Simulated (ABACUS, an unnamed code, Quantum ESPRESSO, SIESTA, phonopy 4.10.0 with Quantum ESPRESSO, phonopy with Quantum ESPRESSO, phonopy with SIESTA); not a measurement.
**Rb3TeI (Pm-3m): frozen phonons in the unit cell**

Wanted: relaxed cell and Γ modes of Rb3TeI (Pm-3m), from more than one program.

Program: Quantum ESPRESSO 7.5. Level of theory: DFT LDA, plane waves, GBRV ultrasoft pseudopotentials (first level). Results are calculated unless marked as measured.

Report form: the programs' logs are mostly left out.

The structure was built from a prototype and need not be the compound's stable phase.

### Step 1. The structure

It takes space group Pm-3m (No. 221, cubic). The conventional cell has a = 7.087 Å, b = 7.087 Å, c = 7.087 Å, α = 90.00°, β = 90.00°, γ = 90.00°. Nearest to Te lie 6 Rb at 3.54 Å. Nearest to Rb lie 2 Te at 3.54 Å. Farther neighbours and most contacts between anions are not listed.

### Step 2. A first look

A cheap run with smearing and empty bands tells whether the crystal has a gap, which sets the smearing width and the k meshes later on.

This step: DFT LDA, scalar-relativistic, plane waves, PAW; PAW set soft_1 (unnamed code).

input.yaml reads:

```yaml
crystal:
  lattice:
    - [7.087, 0.0, 0.0]
    - [0.0, 7.087, 0.0]
    - [0.0, 0.0, 7.087]
  atoms:
    - { symbol: I, position: [0.0, 0.0, 0.0] }
    - { symbol: Te, position: [0.5, 0.5, 0.5] }
    - { symbol: Rb, position: [0.5, 0.5, 0.0] }
    - { symbol: Rb, position: [0.5, 0.0, 0.5] }
    - { symbol: Rb, position: [0.0, 0.5, 0.5] }
kpoints:
  mp_grid: { grid: [4, 4, 4] }
hamiltonian:
  xc: lda
  pseudopotentials: { kind: paw, paw: { folder: soft_1 }, xc_functional: pbe }
scf:
  occupations: { method: gaussian, width: 0.1 }
output:
  forces: true
  stress: true
  eigenvalues: true
```

Command:

```
dft run input.yaml --threads 2 --pin off --max-ram 5120MiB --backend cpu --events-out ev --progress --plain --runs-dir out
```

Run time: 3.5 s. Hardware: 2 threads of Intel Xeon 6975P-C (Granite Rapids), shared host; peak memory 0.59 GiB.

Numbers from this step:

```yaml
pressure: -1.167 GPa
gap_on_the_k_mesh: 1.339 eV
volume_per_atom: 71.19 Å³
```

A gap of 1.3 eV opens on this mesh, so the crystal is taken as an insulator; the start stands at -1.2 GPa.

### Step 3. The level's own cell, ABACUS LDA

A level has its own equilibrium cell, which is sought here; levels that aren't relaxed below take the first one's cell. Plane waves with PseudoDojo NC potentials: the basis doesn't move with the atoms and converges with the cutoff.

This step: DFT LDA, scalar-relativistic, plane waves, PseudoDojo norm-conserving pseudopotentials (ABACUS 3.10.1).

relax.py reads:

```python
import os
import numpy as np
from ase.io import read, write
import re
import subprocess
from ase.calculators.calculator import Calculator, all_changes
from ase.data import atomic_masses, atomic_numbers
from ase.units import Bohr, GPa
from ase.constraints import FixSymmetry
from ase.optimize import BFGS
from ase.filters import FrechetCellFilter

INPUT = """INPUT_PARAMETERS
calculation scf
basis_type pw
dft_functional lda
ecutwfc 86.0
pseudo_dir ../pseudo
smearing_method gauss
smearing_sigma 0.002
scf_thr 1e-10
scf_nmax 200
mixing_type broyden
mixing_beta 0.5
symmetry 1
cal_force 1
cal_stress 1
"""
KPT = "K_POINTS\n0\nGamma\n4 4 4 0 0 0\n"


class Abacus(Calculator):
    implemented_properties = ['energy', 'free_energy', 'forces', 'stress']

    def calculate(self, atoms=None, properties=None, system_changes=all_changes):
        super().calculate(atoms, properties, system_changes)
        a, d = self.atoms, self.directory
        elements = list(dict.fromkeys(a.symbols))
        stru = 'ATOMIC_SPECIES\n' + ''.join(f'{e} {atomic_masses[atomic_numbers[e]]:.4f} {e}.upf\n' for e in elements)
        stru += f'\nLATTICE_CONSTANT\n{1 / Bohr:.10f}\n\nLATTICE_VECTORS\n' + ''.join('%.10f %.10f %.10f\n' % tuple(v) for v in a.cell)
        stru += '\nATOMIC_POSITIONS\nDirect\n'
        for e in elements:
            x = a.get_scaled_positions(wrap=False)[a.symbols == e]
            stru += f'\n{e}\n0.0\n{len(x)}\n' + ''.join('%.10f %.10f %.10f 1 1 1\n' % tuple(v) for v in x)
        os.makedirs(d, exist_ok=True)
        for name, text in (('INPUT', INPUT), ('KPT', KPT), ('STRU', stru)):
            open(f'{d}/{name}', 'w').write(text)
        subprocess.run('abacus > abacus.out', shell=True, cwd=d, check=True)
        log = open(f'{d}/OUT.ABACUS/running_scf.log').read()
        if 'convergence has not been achieved' in log:
            raise RuntimeError('SCF not converged')
        rows = lambda head, n, k: np.array([l.split()[-3:] for l in log.split(head)[-1].split('\n') if len(l.split()) == k and re.search(r'\d\.\d', l)][:n], float)
        self.results['energy'] = self.results['free_energy'] = float(re.findall(r'!FINAL_ETOT_IS\s+(\S+)', log)[-1])
        self.results['forces'] = rows('TOTAL-FORCE (eV/Angstrom)', len(a), 4)
        if 'TOTAL-STRESS' in log:
            self.results['stress'] = -rows('TOTAL-STRESS (KBAR)', 3, 3).flat[[0, 4, 8, 5, 2, 1]] * 0.1 * GPa


def calculator(label):
    return Abacus(directory=label)

atoms = read('POSCAR')
atoms.set_constraint(FixSymmetry(atoms, symprec=1e-3))
atoms.calc = calculator('relax')
opt = BFGS(FrechetCellFilter(atoms), trajectory='relax.traj')
if not opt.run(fmax=0.002, steps=80):
    raise RuntimeError('relaxation not converged')
print('cell', atoms.cell.cellpar().round(4), 'volume per atom', round(atoms.get_volume() / len(atoms), 4))
```

POSCAR reads:

```
I  Te Rb
 1.0000000000000000
     7.0869999999999997    0.0000000000000000    0.0000000000000000
     0.0000000000000000    7.0869999999999997    0.0000000000000000
     0.0000000000000000    0.0000000000000000    7.0869999999999997
 I   Te  Rb 
   1   1   3
Direct
  0.0000000000000000  0.0000000000000000  0.0000000000000000
  0.5000000000000000  0.5000000000000000  0.5000000000000000
  0.5000000000000000  0.5000000000000000  0.0000000000000000
  0.5000000000000000  0.0000000000000000  0.5000000000000000
  0.0000000000000000  0.5000000000000000  0.5000000000000000
```

Command:

```
OMP_NUM_THREADS=2 python relax.py
```

Hardware: 2 threads.

The run was cut off at its time limit.

The time allotted to this level ran out, so this level gives no phonons.

### Step 4. The level's own cell, Quantum ESPRESSO LDA

A level has its own equilibrium cell, which is sought here; levels that aren't relaxed below take the first one's cell. Plane waves with GBRV ultrasoft potentials: the basis doesn't move with the atoms and converges with the cutoff.

This step: DFT LDA, plane waves, GBRV ultrasoft pseudopotentials (Quantum ESPRESSO 7.5).

relax.py reads:

```python
import os
import numpy as np
from ase.io import read, write
from ase.calculators.espresso import Espresso, EspressoProfile
from ase.constraints import FixSymmetry
from ase.optimize import BFGS
from ase.filters import FrechetCellFilter

def calculator(label):
    return Espresso(profile=EspressoProfile(command='mpirun -n 2 pw.x -nk 2', pseudo_dir=os.path.abspath('pseudo')), directory=label,
                    pseudopotentials={'I': 'I.upf', 'Te': 'Te.upf', 'Rb': 'Rb.upf'}, kpts=(4, 4, 4),
                    input_data=dict(ecutwfc=54.0, ecutrho=324.0, occupations='smearing', smearing='gaussian', degauss=0.002, conv_thr=1e-10,
                                    mixing_beta=0.7, electron_maxstep=200, tprnfor=True, tstress=True))

atoms = read('POSCAR')
atoms.set_constraint(FixSymmetry(atoms, symprec=1e-3))
atoms.calc = calculator('relax')
opt = BFGS(FrechetCellFilter(atoms), trajectory='relax.traj')
if not opt.run(fmax=0.002, steps=80):
    raise RuntimeError('relaxation not converged')
print('cell', atoms.cell.cellpar().round(4), 'volume per atom', round(atoms.get_volume() / len(atoms), 4))
```

POSCAR is that of step 3.

Command:

```
python relax.py
```

The steps of the relaxation:

```csv
step,energy less that of the first step (eV),volume (Å³)
1,0.0000,355.95
2,-0.0116,354.35
3,-0.2300,314.28
4,-0.2577,290.88
5,-0.2604,296.18
6,-0.2604,295.79
```

```csv
"conventional cell, symmetrised",before,after,change
a (Å),7.087,6.663,-6.0 %
b (Å),7.087,6.663,-6.0 %
c (Å),7.087,6.663,-6.0 %
volume (Å³/atom),71.19,59.16,-16.9 %
```

The relaxed structure:

```xyz
5
Lattice="6.6628 0.0000 0.0000 0.0000 6.6628 0.0000 0.0000 0.0000 6.6628" Properties=species:S:1:pos:R:3 pbc="T T T"
I     0.0000    0.0000    0.0000
Te    3.3314    3.3314    3.3314
Rb    3.3314    3.3314    0.0000
Rb    3.3314    0.0000    3.3314
Rb    0.0000    3.3314    3.3314
```

Worked out from the results:

```
volume per atom : 59.16 Å³
```

The cutoff is raised for this step, since the stress converges more slowly than the forces and a low one would shrink the cell.

### Step 5. Displaced cells, Quantum ESPRESSO LDA (own cell)

At the zone centre all cells move alike, so single atoms of the unit cell are moved, by 0.02 Å along the few directions that symmetry leaves unlike.

forces.py reads:

```python
import os
import numpy as np
from ase.io import read, write
from ase.calculators.espresso import Espresso, EspressoProfile
from glob import glob

def calculator(label):
    return Espresso(profile=EspressoProfile(command='mpirun -n 2 pw.x -nk 2', pseudo_dir=os.path.abspath('pseudo')), directory=label,
                    pseudopotentials={'I': 'I.upf', 'Te': 'Te.upf', 'Rb': 'Rb.upf'}, kpts=(4, 4, 4),
                    input_data=dict(ecutwfc=40.0, ecutrho=240.0, occupations='smearing', smearing='gaussian', degauss=0.002, conv_thr=1e-10,
                                    mixing_beta=0.7, electron_maxstep=200, tprnfor=True, tstress=False))

forces = []
for name in sorted(glob('POSCAR-*')):
    atoms = read(name, format='vasp')
    atoms.calc = calculator(name.replace('POSCAR', 'disp'))
    forces.append(atoms.get_forces())
    print(name, 'energy', round(atoms.get_potential_energy(), 6), 'eV  largest force', round(float(abs(forces[-1]).max()), 5), 'eV/A', flush=True)
np.save('forces.npy', np.array(forces))
```

POSCAR reads:

```
I  Te Rb
 1.0000000000000000
     6.6628321999999995    0.0000000000000000    0.0000000000000000
     0.0000000000000000    6.6628321999999995    0.0000000000000000
     0.0000000000000000    0.0000000000000000    6.6628321999999995
 I   Te  Rb 
   1   1   3
Direct
  0.0000000000000000  0.0000000000000000  0.0000000000000000
  0.5000000000000000  0.5000000000000000  0.5000000000000000
  0.5000000000000000  0.5000000000000000  0.0000000000000000
  0.5000000000000000  0.0000000000000000  0.5000000000000000
  0.0000000000000000  0.5000000000000000  0.5000000000000000
```

displace.py reads:

```python
import phonopy
from phonopy.interface.calculator import read_crystal_structure, write_supercells_with_displacements

cell, info = read_crystal_structure('POSCAR', interface_mode='vasp')
ph = phonopy.Phonopy(cell, supercell_matrix=[1, 1, 1], primitive_matrix='P')
ph.generate_displacements(distance=0.02)
write_supercells_with_displacements('vasp', ph.supercell, ph.supercells_with_displacements)
ph.save('phonopy_disp.yaml')
print(len(ph.supercells_with_displacements), 'displaced supercells of', len(ph.supercell), 'atoms')
```

Command:

```
python displace.py
python forces.py
```

The largest force components lie between 0.0063 and 0.069 eV/Å. The forces are taken at 40 Ry, well under the cutoff of the relaxation, so they carry a larger basis error.

### Step 6. From forces to phonons, Quantum ESPRESSO LDA (own cell)

Forces over shifts give the constants, symmetry fills in the rest, and the drift of the forces is removed so that the acoustic modes vanish at Γ.

phonons.py reads:

```python
import numpy as np
import phonopy

ph = phonopy.load('phonopy_disp.yaml', produce_fc=False, is_nac=False)
f = np.load('forces.npy')
ph.forces = f - f.mean(axis=1, keepdims=True)
ph.produce_force_constants()
ph.symmetrize_force_constants()
ph.run_qpoints([[0, 0, 0]])
print('THz', np.round(ph.qpoints.frequencies[0], 3))
ph.set_irreps([0, 0, 0], degeneracy_tolerance=0.05)
ph.show_irreps()
```

Command:

```
python phonons.py
```

Worked out from the results:

* highest optical zone-centre mode (no LO-TO term): 140.8 cm⁻¹
* lowest optical zone-centre mode: -41.64 cm⁻¹

No LO-TO term; unit eigenvectors of the mass-weighted matrix. Modes at Γ, with each element's share of the kinetic energy (negative means imaginary):

```csv
mode,frequency (cm⁻¹),symmetry,I %,Te %,Rb %
1,-41.6,T1u,52,1,48
2,-41.6,T1u,52,1,48
3,-41.6,T1u,52,1,48
4,-30.0,T2u,0,0,100
5,-30.0,T2u,0,0,100
6,-30.0,T2u,0,0,100
7,0.0,T1u,25,25,50
8,0.0,T1u,25,25,50
9,0.0,T1u,25,25,50
10,36.9,T1u,24,40,36
11,36.9,T1u,24,40,36
12,36.9,T1u,24,40,36
13,140.8,T1u,0,34,66
14,140.8,T1u,0,34,66
15,140.8,T1u,0,34,66
```

Displacements in mode 2 (-41.6 cm⁻¹), the largest set to 1:
```
I1   0.00  1.00  0.46
Te2  0.00  0.11  0.05
Rb3  0.00 -0.83  0.01
Rb4  0.00  0.02 -0.38
Rb5  0.00 -0.83 -0.38
```

Displacements in mode 14 (140.8 cm⁻¹), the largest set to 1:
```
I1   0.00 -0.01 -0.01
Te2  0.00 -0.59 -0.54
Rb3  0.00 -0.05  0.90
Rb4  0.00  1.00 -0.05
Rb5  0.00 -0.05 -0.05
```

The lowest optical mode at Γ is imaginary, 42i cm⁻¹.

### Step 7. The level's own cell, SIESTA LDA DZP

A level has its own equilibrium cell, which is sought here; levels that aren't relaxed below take the first one's cell. Strictly confined atomic orbitals (DZP) keep the basis small; forces then carry an error of the basis and a ripple from the real-space grid.

This step: DFT LDA, numerical atomic orbitals (DZP), PseudoDojo norm-conserving pseudopotentials converted to PSML (SIESTA 5.4.2).

relax.py reads:

```python
import os
import numpy as np
from ase.io import read, write
from ase.units import Rydberg
from ase.calculators.siesta import Siesta
from ase.calculators.siesta.parameters import Species
from ase.constraints import FixSymmetry
from ase.optimize import BFGS
from ase.filters import FrechetCellFilter

def calculator(label):
    return Siesta(label='siesta', directory=label, command='mpirun -n 2 siesta < PREFIX.fdf > PREFIX.out', xc='PW92', basis_set='DZP',
                  energy_shift=0.02 * Rydberg, mesh_cutoff=800 * Rydberg, spin='non-polarized', pseudo_path=os.path.abspath('pseudo'), symlink_pseudos=True,
                  species=[Species(symbol=e, basis_set='DZP', pseudopotential=e + '.psml') for e in ['I', 'Te', 'Rb']],
                  fdf_arguments={'kgrid.MonkhorstPack': ['4 0 0 0.0', '0 4 0 0.0', '0 0 4 0.0'], 'SCF.DM.Tolerance': 1e-6, 'MaxSCFIterations': 200, 'SCF.MustConverge': True,
                                 'ElectronicTemperature': '0.01 eV', 'SCF.Mixer.Weight': 0.2, 'SCF.Mixer.History': 8, 'Diag.ParallelOverK': True,
                                 'Grid.CellSampling': ['0.5 0.5 0.0', '0.5 0.0 0.5', '0.0 0.5 0.5']})

atoms = read('POSCAR')
atoms.set_constraint(FixSymmetry(atoms, symprec=1e-3))
atoms.calc = calculator('relax')
opt = BFGS(FrechetCellFilter(atoms), trajectory='relax.traj')
if not opt.run(fmax=0.002, steps=80):
    raise RuntimeError('relaxation not converged')
print('cell', atoms.cell.cellpar().round(4), 'volume per atom', round(atoms.get_volume() / len(atoms), 4))
```

POSCAR is that of step 5.

Command:

```
python relax.py
```

Step by step:

```csv
step,energy less that of the first step (eV),volume (Å³)
1,0.0000,295.79
2,-0.0167,294.19
3,-0.1670,262.15
4,-0.1719,266.98
5,-0.1719,266.82
```

```csv
"conventional cell, symmetrised",before,after,change
a (Å),6.663,6.438,-3.4 %
b (Å),6.663,6.438,-3.4 %
c (Å),6.663,6.438,-3.4 %
volume (Å³/atom),59.16,53.36,-9.8 %
```

The relaxed structure:

```xyz
5
Lattice="6.4379 0.0000 0.0000 0.0000 6.4379 0.0000 0.0000 0.0000 6.4379" Properties=species:S:1:pos:R:3 pbc="T T T"
I     0.0000    0.0000    0.0000
Te    3.2189    3.2189    3.2189
Rb    3.2189    3.2189    0.0000
Rb    3.2189    0.0000    3.2189
Rb    0.0000    3.2189    3.2189
```

Worked out from the results:

- volume per atom: 53.36 Å³

Its volume is 9.8 % below that of the first level, more than one functional should allow: the basis or the potentials of one of the two are at fault.

[end of part 1 of 2]

[Host names and launcher messages were left out of these logs when they were recorded.]

[Logs are printed without paths, hosts, clocks, repeated set-up lines and the standing remarks that a program may print on its own settings, such as how far it seeks lower states.]

[Hosts, paths, dates, database ids (printed as entryN), source tags and the programs' standing remarks are cut or masked in the printed files.]
